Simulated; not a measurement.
# Hf2CS2 MXene monolayer in a perpendicular field, part 2 of 4

What dipole does a perpendicular field induce in the Hf2CS2 MXene monolayer? A positive field points along +c.

Plane-wave DFT, PBE-D3(BJ), built-in PAW (the session's first sound run).

So far. Step 2 (Relaxation): The lattice constant a goes from 3.289 to 3.410 Å.

### Step 3. Single point, field 0

A sawtooth potential applies the field, turning back in the middle of the vacuum. With the dipole correction the typed value is the field outside the slab. The induced dipole is small, so the SCF threshold is tight.

The cell differs from the one that the last finished run ended in (c 43.420 → 23.755 Å).

input.yaml

```yaml
crystal:
  lattice:
    - [3.4097657361, 0.0, 0.0]
    - [-1.7048828681, 2.9529437484, 0.0]
    - [0.0, 0.0, 23.7552391601]
  atoms:
    - { symbol: S, position: [0.3333333333, 0.6666666667, 0.3788637925] }
    - { symbol: Hf, position: [0.6666666667, 0.3333333333, 0.44453726] }
    - { symbol: C, position: [0.0, 0.0, 0.5] }
    - { symbol: Hf, position: [0.3333333333, 0.6666666667, 0.55546274] }
    - { symbol: S, position: [0.6666666667, 0.3333333333, 0.6211362075] }
kpoints:
  mp_grid: { grid: [18, 18, 1] }
  band_path:
    path: [[0, 0, 0], [0.5, 0, 0], [0.33333333, 0.33333333, 0], [0, 0, 0]]
    npoints: 16
hamiltonian:
  xc: pbe
  dispersion: d3bj
scf:
  occupations: { method: fermi_dirac, width: 0.05 }
  convergence: { dr2_threshold: 1.0e-10 }
efield:
  axis: 3
  dipole_correction: true
  ramp_position: 0.97
  ramp_width: 0.06
  amplitude: 0
output:
  dos: { projected: true, e_range: [-6, 5] }
  bader: true
  write_potential: true
  write_density: true
  volumetric_format: npy
  elf: true
```

On the command line:

```sh
dft run input.yaml --threads 4 --pin off --max-ram 6144MiB --backend cpu --events-out ev --progress --plain --runs-dir out
```

Numbers of over 12 decimals in the logs are rounded to 6 here.

The log of the run:

```text
[...]
Crystal: 5 atoms, lattice volume = 239.188 Å³
Basis set: ecut = 420 eV, 4687 PW (Γ)
Bands: 41, of which v1, the nominal top of the filled ones, is band 34 counted from 1 (33 counted from 0)
Symmetry: 6 space group operations
k-points: 37 of 324 (time reversal used)
[...]
SCF iter   1: F=—  HF=-33505.268096 eV  |F-HF|=—  |Δ(HF+E_count)|=         —  Δρ=2.33e-3  dr2=4.51e-2  ethr=1.77e-3  p=0.000 e·Å  D=1.51e-13 V/Å  ΔV_dip=-0.00 eV  dr2_dipole=3.12e-8  V_vac-E_F(+/−)=6.15/6.15 eV  ⟨swp⟩=8.3  Hψ=6885  notcnv=0  defer=15
efield: sawtooth ramp at fractional position 0.9700 (set: `efield.ramp_position`, or a place that a band, a saddle search or an elastic batch's reference lends), width 0.0600; the density the first Hamiltonian is built on has a dipole p = 0.000 e·Å; the dipole correction subtracts the counter field D = 1.51e-13 V/Å, which shifts the + side's vacuum level by -0.00 eV against the − side's; the planar-averaged density in the ramp window peaks in size at 1.0e-5 e/Å³
[...]
SCF iter   2: F=—  HF=-33505.275466 eV  |F-HF|=—  |Δ(HF+E_count)|=   7.37e-3  Δρ=2.18e-3  dr2=5.45e-2  ethr=6.63e-5  p=-0.000 e·Å  D=-1.74e-5 V/Å  ΔV_dip=0.00 eV  dr2_dipole=4.17e-8  V_vac-E_F(+/−)=6.26/6.26 eV  ⟨swp⟩=3.1  Hψ=3405  notcnv=0  defer=57
[...]
SCF iter  10: F=-33505.267961 eV  HF=-33505.267961 eV  |F-HF|=1.46e-11  |Δ(HF+E_count)|=  7.86e-10  Δρ=1.29e-7  dr2=4.96e-11  ethr=1.00e-12  p=-0.000 e·Å  D=-1.90e-8 V/Å  ΔV_dip=0.00 eV  dr2_dipole=6.47e-15  V_vac-E_F(+/−)=6.14/6.14 eV  ⟨swp⟩=9.5  Hψ=6389  notcnv=0
SCF 1 converged in 10 iterations: F = -33505.267961 eV  dr2 = 4.96e-11
[...]
NSCF: frozen V_eff on 49 k-points
efield: sawtooth ramp at fractional position 0.9700 (kept from the solve that this one continues, or follows in the run), width 0.0600; the density the first Hamiltonian is built on has a dipole p = -0.000 e·Å; the dipole correction subtracts the counter field D = -1.90e-8 V/Å, which shifts the + side's vacuum level by +0.00 eV against the − side's; the planar-averaged density in the ramp window peaks in size at 1.0e-7 e/Å³
WARN: The output density's exchange-correlation potential varies sharply where the density is thin. Do not read a vacuum level from v_tot or v_xc, or from such a field of the output density. On a cell that repeats whose density bears no net charge and no dipole along the vacuum's axis use v_es (v_loc + v_h of the components); under efield.dipole_correction with no amplitude use v_es + v_field, which holds any externa [...]
SCF converged after 10 iterations
Free energy (F): -33505.267961 eV
[...]
Internal energy: -33505.261697 eV  (E = F + TS)
E sigma→0 (E₀):  -33505.264829 eV
Entropy (-TS):   -0.006264 eV (-1.253 meV/atom)
Fermi energy:    0.871201 eV
Dipole field:    D = 0.000000 V/Å  (p = 0.000000 e·Å, saw-weighted, corrected)
Work function:   Φ+ = 6.1352 eV   Φ− = 6.1352 eV
Levels:          The Fermi level and band energies are counted from a zero that moves with the ramp; work functions are not
[...]
--- Band table (eV; the first three rows and the last of 37) ---
  k-point 0: bands = [... 30 lower, -0.3677, 0.2484, 1.3555, 1.3555, 2.4946, 2.4946, 2.7522, 4.3244, ... 3 higher]
  k-point 1: bands = [... 30 lower, -0.3706, 0.3942, 0.9740, 1.1662, 2.4837, 2.6805, 2.8963, 4.3093, ... 3 higher]
  k-point 2: bands = [... 30 lower, -0.3876, 0.2027, 0.5065, 0.8150, 2.2451, 3.0203, 3.2347, 4.2481, ... 3 higher]
  k-point 36: bands = [... 30 lower, -1.5858, -1.3136, -1.2573, -1.2573, 3.7975, 3.7975, 3.8451, 5.5919, ... 3 higher]
--- Bader charges: 5 sites ---
  site symbol  charge [e]  shift [e]
     0      S     -0.9892     0.0002
     1     Hf      2.0019     0.0005
     2      C     -2.0254     0.0005
     3     Hf      2.0019     0.0005
     4      S     -0.9892     0.0002
  estimated error of the sums over rays = 6.8e-4 e
```

Run time: 21 s. Hardware: 4 threads of Intel Xeon Platinum 8488C (Sapphire Rapids), shared host; peak memory 0.84 GiB.

In the SCF lines HF is the Harris–Foulkes energy and dr2 the Hartree energy of the density residual, in eV; the loop may stop once dr2 is under the threshold and the program's other checks hold. Hψ counts applications of the Hamiltonian.

This step gave:

- energy at zero smearing: -33505.2648 eV
- work function, upper face: 6.135 eV
- dipole along the normal: 1.06e-7 e·Å

Running mean over a fixed 2.5 Å (it still follows the layers) of the planar mean; the ramp of the sawtooth is left out. Electron's electrostatic potential energy less the Fermi level against z:

```tsv
z (Å)	electron's electrostatic potential energy less the Fermi level (eV)
3.0	6.14
3.5	6.14
4.0	6.14
4.5	6.14
5.0	6.13
5.5	6.13
6.0	6.11
6.5	6.03
7.0	5.60
7.5	4.01
8.0	1.67
8.5	-0.694
9.0	-3.44
9.5	-6.49
10.0	-7.95
10.5	-8.08
11.0	-8.28
11.5	-8.11
12.0	-8.04
12.5	-8.23
13.0	-8.19
13.5	-8.03
14.0	-7.51
14.5	-5.05
15.0	-1.97
15.5	0.437
16.0	2.85
16.5	4.96
17.0	5.89
17.5	6.09
18.0	6.13
18.5	6.13
19.0	6.13
19.5	6.14
20.0	6.14
20.5	6.14
```

The density of states has structure finer than the step of the table below, so its rows give means over 0.25 eV, whole bins alone (the curve runs from -6 to 1.99 eV). Peaks (eV: height): -4.070: 8.24, -3.440: 9.38, -2.720: 15.9, -2.610: 14.6, -2.500: 10.0, -2.000: 7.15, -1.840: 7.21.

The density of states by energy, zero at the Fermi level; means over each step:

```tsv
energy (eV)	density of states (states/eV a cell)
-5.75	0
-5.50	0.479
-5.25	0.923
-5.00	1.28
-4.75	1.55
-4.50	1.91
-4.25	2.83
-4.00	3.27
-3.75	3.26
-3.50	4.47
-3.25	3.91
-3.00	2.56
-2.75	6.45
-2.50	8.46
-2.25	5.09
-2.00	4.55
-1.75	4.76
-1.50	4.40
-1.25	4.22
-1.00	2.97
-0.75	2.19
-0.50	1.61
-0.25	0.672
0.00	0.888
0.25	0.912
0.50	0.832
0.75	0.898
1.00	0.995
1.25	1.14
1.50	1.46
1.75	1.05
```

Projected DOS per atom over height of the atomic layer and energy from the Fermi level. Layers: S Hf C Hf S from below.

Values in states/eV, 22 rows by 5 columns, each cell a mean:
```
0.11 0.42 0.10 0.42 0.11
0.14 0.49 0.11 0.49 0.14
0.12 0.34 0.09 0.34 0.12
0.12 0.28 0.08 0.28 0.12
0.15 0.23 0.10 0.23 0.15
0.18 0.20 0.11 0.20 0.18
0.34 0.10 0.23 0.10 0.34
0.60 0.18 0.47 0.18 0.60
1.08 0.30 0.72 0.30 1.08
1.43 0.48 0.51 0.48 1.43
1.42 0.63 0.63 0.63 1.42
1.23 0.72 0.93 0.72 1.23
1.69 1.48 2.11 1.48 1.69
0.67 0.53 0.71 0.53 0.67
1.27 0.56 0.62 0.56 1.27
0.78 0.51 0.63 0.51 0.78
0.90 0.55 0.49 0.55 0.90
0.41 0.43 0.54 0.43 0.41
0.24 0.35 0.44 0.35 0.24
0.17 0.26 0.29 0.26 0.17
0.07 0.13 0.13 0.13 0.07
0.00 0.00 0.00 0.00 0.00
```
Columns: height of the atomic layer (Å) from 9 to 14.8 (not evenly spaced); rows upwards: energy from the Fermi level (eV) from -5.96 to 1.96.

The electronic bands at the labelled points (eV, zero at the Fermi level):

```tsv
point	band 31	band 32	band 33	band 34	band 35	band 36	band 37	band 38
Γ	-1.24	-0.62	0.48	0.48	1.62	1.62	1.88	3.45
halfway	-1.84	-1.44	-0.78	-0.65	0.48	3.04	3.17	3.20
M	-2.63	-1.61	-1.19	-0.62	-0.24	2.77	4.74	5.01
halfway	-2.60	-2.17	-2.06	-1.43	1.13	3.61	3.99	4.22
K	-2.46	-2.18	-2.13	-2.13	2.93	2.93	2.97	4.72
halfway	-1.88	-1.76	-1.46	-1.01	1.65	1.77	3.76	4.17
Γ	-1.24	-0.62	0.48	0.48	1.62	1.62	1.88	3.45
```

Valence density in the ca plane at fractional y = 0.333, with atoms of Hf and S within 0.2 Å of it. It is the smooth field of the valence electrons, not physical close to the nuclei.

Values in e/Å³, 5 rows by 16 columns, each cell a mean:
```
 0  0  0  0  0  0  1  5  1  0  0  1  0  0  0  0
 0  0  0  0  0  0  2 22  2  0  0  1  1  0  0  0
 0  0  0  0  0  0  1  6  1  0  0  1  0  0  0  0
 0  0  0  0  0  0  0  0  0  0  0  0  0  0  0  0
 0  0  0  0  0  0  0  0  0  0  0  0  0  0  0  0
```
Columns run along c (16.0 Å, from fractional 0.14 to 0.81 of the cell), rows up along a (3.4 Å). Atoms in or near the plane, at fractional coordinates: Hf at (0.44, 0.67), S at (0.62, 0.67).

ELF in the ca plane at fractional y = 0.333, with atoms of Hf and S within 0.2 Å of it. It is the smooth field of the valence electrons, not physical close to the nuclei.

Ten even steps from '0' (0.00) to '9' (0.92), each cell a mean:
```
00000000000000000245642344224311258999864100
00000000000000000012213898512212478669986310
00000000000000000000015889721123686118997410
00000000000000000001115899611212587338997410
00000000000000000123322677313311378889985200
00000000000000001357763121245311136888642000
00000000000000013678886312577411112332100000
00000000000000014688887423677422111111000000
00000000000000012578874111366411114665420000
```
Columns run along c (16.0 Å, from fractional 0.07 to 0.75 of the cell), rows up along a (3.4 Å). Atoms in or near the plane, at fractional coordinates: Hf at (0.44, 0.67), S at (0.62, 0.67).

Electrostatic potential energy in the ca plane at fractional y = 0.333, with atoms of Hf and S within 0.2 Å of it. With pseudopotentials it is smooth inside the atoms' cores, unlike the true potential.

Ten even steps from '0' (-36 eV) to '9' (7 eV), each cell a mean:
```
99999999999999999999886423678887787557999999
99999999999999999999874000268888873002799999
99999999999999999999862000058899861120699999
99999999999999999999872000158888861000699999
99999999999999999999875201478888875225899999
99999999999999999999887656788877778788999999
99999999999999999998888888888765678999999999
99999999999999999998788888888765568999999999
99999999999999999998888777888876678889999999
```
Columns run along c (16.0 Å, from fractional 0.07 to 0.75 of the cell; values clipped at the 3rd and 97th percentile), rows up along a (3.4 Å). Atoms in or near the plane, at fractional coordinates: Hf at (0.44, 0.67), S at (0.62, 0.67).

The work function of the upper face is 6.14 eV.

### Step 4. Single point, field 0.1 V/Å

Changes to input.yaml since step 3:

```diff
@@ -27,6 +27,4 @@
   ramp_width: 0.06
-  amplitude: 0
+  amplitude: 0.1
 output:
-  dos: { projected: true, e_range: [-6, 5] }
-  bader: true
   write_potential: true
@@ -34,2 +32 @@
   volumetric_format: npy
-  elf: true
```

The log of the run:

```text
[...]
Crystal: 5 atoms, lattice volume = 239.188 Å³
Basis set: ecut = 420 eV, 4687 PW (Γ)
Bands: 41, of which v1, the nominal top of the filled ones, is band 34 counted from 1 (33 counted from 0)
Symmetry: 6 space group operations
k-points: 37 of 324 (time reversal used)
[...]
k-point 0: bands = [... 30 lower, -0.3680, 0.2481, 1.3552, 1.3552, 2.4943, 2.4943, 2.7518, 4.3239, ... 3 higher]
  k-point 1: bands = [... 30 lower, -0.3709, 0.3939, 0.9737, 1.1659, 2.4834, 2.6802, 2.8959, 4.3090, ... 3 higher]
  k-point 2: bands = [... 30 lower, -0.3879, 0.2024, 0.5063, 0.8147, 2.2448, 3.0200, 3.2342, 4.2478, ... 3 higher]
  k-point 36: bands = [... 30 lower, -1.5830, -1.3138, -1.2687, -1.2458, 3.7969, 3.7975, 3.8448, 5.5899, ... 3 higher]
[key lines of the parts left out:]
SCF converged after 13 iterations
Free energy (F): -33505.270066 eV
Fermi energy:    0.870952 eV
Dipole field:    D = 0.031856 V/Å  (p = 0.042109 e·Å, saw-weighted, corrected)
```

The job ended after 12 s (4 threads; peak memory 0.81 GiB; 46 s of CPU time).

The dipole is 0.0421 e·Å.

### Step 5. Single point, field -0.1 V/Å

Changes to input.yaml since step 4:

```diff
@@ -27,3 +27,3 @@
   ramp_width: 0.06
-  amplitude: 0.1
+  amplitude: -0.1
 output:
```

The log of the run:

```text
[...]
Crystal: 5 atoms, lattice volume = 239.188 Å³
Basis set: ecut = 420 eV, 4687 PW (Γ)
Bands: 41, of which v1, the nominal top of the filled ones, is band 34 counted from 1 (33 counted from 0)
Symmetry: 6 space group operations
k-points: 37 of 324 (time reversal used)
[...]
k-point 0: bands = [... 30 lower, -0.3680, 0.2481, 1.3552, 1.3552, 2.4943, 2.4943, 2.7518, 4.3239, ... 3 higher]
  k-point 1: bands = [... 30 lower, -0.3709, 0.3939, 0.9737, 1.1659, 2.4834, 2.6802, 2.8959, 4.3090, ... 3 higher]
  k-point 2: bands = [... 30 lower, -0.3879, 0.2024, 0.5063, 0.8147, 2.2448, 3.0200, 3.2342, 4.2478, ... 3 higher]
  k-point 36: bands = [... 30 lower, -1.5830, -1.3138, -1.2687, -1.2458, 3.7969, 3.7975, 3.8448, 5.5899, ... 3 higher]
[key lines of the parts left out:]
SCF converged after 13 iterations
Free energy (F): -33505.270066 eV
Fermi energy:    0.870952 eV
Dipole field:    D = -0.031856 V/Å  (p = -0.042109 e·Å, saw-weighted, corrected)
```

Run time: 12 s. Hardware: 4 threads; peak memory 0.8 GiB.

The dipole is -0.0421 e·Å.

### Step 6. Atoms held, field 0.5 V/Å

Changes to input.yaml since step 5:

```diff
@@ -27,3 +27,3 @@
   ramp_width: 0.06
-  amplitude: -0.1
+  amplitude: 0.5
 output:
```

The log of the run:

```text
[...]
Crystal: 5 atoms, lattice volume = 239.188 Å³
Basis set: ecut = 420 eV, 4687 PW (Γ)
Bands: 41, of which v1, the nominal top of the filled ones, is band 34 counted from 1 (33 counted from 0)
Symmetry: 6 space group operations
k-points: 37 of 324 (time reversal used)
[...]
k-point 0: bands = [... 30 lower, -0.3756, 0.2404, 1.3484, 1.3484, 2.4871, 2.4871, 2.7419, 4.3093, ... 3 higher]
  k-point 1: bands = [... 30 lower, -0.3787, 0.3856, 0.9675, 1.1592, 2.4758, 2.6728, 2.8857, 4.2995, ... 3 higher]
  k-point 2: bands = [... 30 lower, -0.3959, 0.1942, 0.5005, 0.8084, 2.2373, 3.0126, 3.2224, 4.2388, ... 3 higher]
  k-point 36: bands = [... 30 lower, -1.5858, -1.3210, -1.3122, -1.2016, 3.7878, 3.7912, 3.8365, 5.5761, ... 3 higher]
[key lines of the parts left out:]
SCF converged after 14 iterations
Free energy (F): -33505.320612 eV
Fermi energy:    0.864803 eV
Dipole field:    D = 0.159375 V/Å  (p = 0.210668 e·Å, saw-weighted, corrected)
```

It took 13 s on 4 threads; peak memory 0.81 GiB.

The dipole is 0.211 e·Å.

### Step 7. Atoms held, field -0.3 V/Å

Changes to input.yaml since step 6:

```diff
@@ -27,4 +27,6 @@
   ramp_width: 0.06
-  amplitude: 0.5
+  amplitude: -0.3
 output:
+  dos: { projected: true, e_range: [-6, 5] }
+  bader: true
   write_potential: true
@@ -32 +34,2 @@
   volumetric_format: npy
+  elf: true
```

The log of the run:

```text
[...]
Crystal: 5 atoms, lattice volume = 239.188 Å³
Basis set: ecut = 420 eV, 4687 PW (Γ)
Bands: 41, of which v1, the nominal top of the filled ones, is band 34 counted from 1 (33 counted from 0)
Symmetry: 6 space group operations
k-points: 37 of 324 (time reversal used)
[...]
k-point 36: bands = [... 30 lower, -1.5815, -1.3162, -1.2911, -1.2233, 3.7936, 3.7956, 3.8420, 5.5841, ... 3 higher]
--- Bader charges: 5 sites ---
  site symbol  charge [e]  shift [e]
     0      S     -0.9751     0.0002
     1     Hf      2.0020     0.0005
     2      C     -2.0254     0.0005
     3     Hf      2.0018     0.0005
     4      S     -1.0032     0.0002
  estimated error of the sums over rays = 7.1e-4 e
[key lines of the parts left out:]
SCF converged after 13 iterations
Free energy (F): -33505.286911 eV
Fermi energy:    0.868921 eV
Dipole field:    D = -0.095589 V/Å  (p = -0.126353 e·Å, saw-weighted, corrected)
```

Run time: 22 s. Hardware: 4 threads; peak memory 0.82 GiB.

The dipole is -0.126 e·Å.

### Step 8. Response, atoms held

This step: plane-wave DFT, PBE-D3(BJ), built-in PAW; response to a field along the normal, atoms held.

The dipoles give the slope, and the difference of two potentials shows where the field is screened.

Numbers from this step:

| Property | Result |
| --- | --- |
| equivalent conductor thickness p/(ε₀AE) | 7.568 Å |
| distance between the outer atoms | 5.755 Å |

The dipole of the cell by applied field:

```tsv
applied field (V/Å)	dipole of the cell (e·Å)
-0.300	-0.126
-0.100	-0.0421
0.000	0
0.100	0.0421
0.500	0.211
```

Local field over the applied field, running mean. From the potentials at -0.1 and 0.1 V/Å; running mean over 2.5 Å. Local field over applied field against z:

```tsv
z (Å)	local field over applied field
4.01	1.000
4.45	0.999
4.90	0.998
5.34	0.995
5.64	0.990
6.09	0.973
6.53	0.932
6.98	0.846
7.42	0.712
7.87	0.554
8.31	0.392
8.76	0.240
9.06	0.158
9.50	0.0797
9.95	0.0489
10.39	0.0380
10.84	0.0370
11.28	0.0405
11.73	0.0415
12.03	0.0415
12.47	0.0405
12.92	0.0370
13.36	0.0380
13.81	0.0489
14.25	0.0797
14.70	0.158
15.00	0.240
15.44	0.392
15.89	0.554
16.33	0.712
16.78	0.846
17.22	0.932
17.67	0.973
18.11	0.990
18.41	0.995
18.86	0.998
19.30	0.999
19.75	1.000
```

Electrons, planar mean, per unit field. Table of induced electron density by z:

z (Å), induced electron density (e/Å³ per V/Å) and a bar from the least value:
```
      4.5    0.00000 ###############
      5.0    0.00001 ###############
      5.5    0.00003 ###############
      6.0    0.00010 ###############
      6.5    0.00030 ################
      7.0    0.00086 ##################
      7.5    0.00216 ########################
      8.0    0.00377 ##############################
      8.5    0.00266 ##########################
      9.0    0.00065 #################
      9.5    0.00058 #################
     10.0   -0.00059 ############
     10.5   -0.00014 ##############
     11.0    0.00035 ################
     11.5    0.00007 ###############
     12.0    0.00006 ###############
     12.5   -0.00034 #############
     13.0   -0.00014 ##############
     13.5    0.00055 #################
     14.0    0.00007 ###############
     14.5   -0.00075 ############
     15.0   -0.00119 ##########
     15.5   -0.00369 
     16.0   -0.00307 ##
     16.5   -0.00141 #########
     17.0   -0.00052 #############
     17.5   -0.00017 ##############
     18.0   -0.00005 ###############
     18.5   -0.00002 ###############
     19.0    0.00000 ###############
     19.5    0.00000 ###############
```

By hand: between -0.1 and 0.1 V/Å the dipole changes by 0.08422 e·Å, a slope of 0.4211 e·Å²/V. A perfect conductor of thickness t has p = ε₀AEt, so t = 180.95 × 0.4211 / 10.069 = 7.57 Å (e/ε₀ = 180.95 V·Å, A in Å²).

The induced dipole is that of a conductor 7.57 Å thick.

[end of part 2 of 4]

[Logs are printed without paths, hosts, clocks, repeated set-up lines and the standing remarks that a program may print on its own settings, such as how far it seeks lower states.]

[Hosts, paths, dates, database ids (printed as entryN), source tags and the programs' standing remarks are cut or masked in the printed files.]

[Maps of the electrostatic potential energy from the program leave out the sawtooth potential of an applied field or a dipole correction, so their vacuum need not be flat; planar profiles and work functions include it.]

[The density of states shown here was stored with 400 of the rows of the run's finer table, so its peaks can read low, often by over a quarter, or be missed, and its means over a window can be off by a tenth or more.]
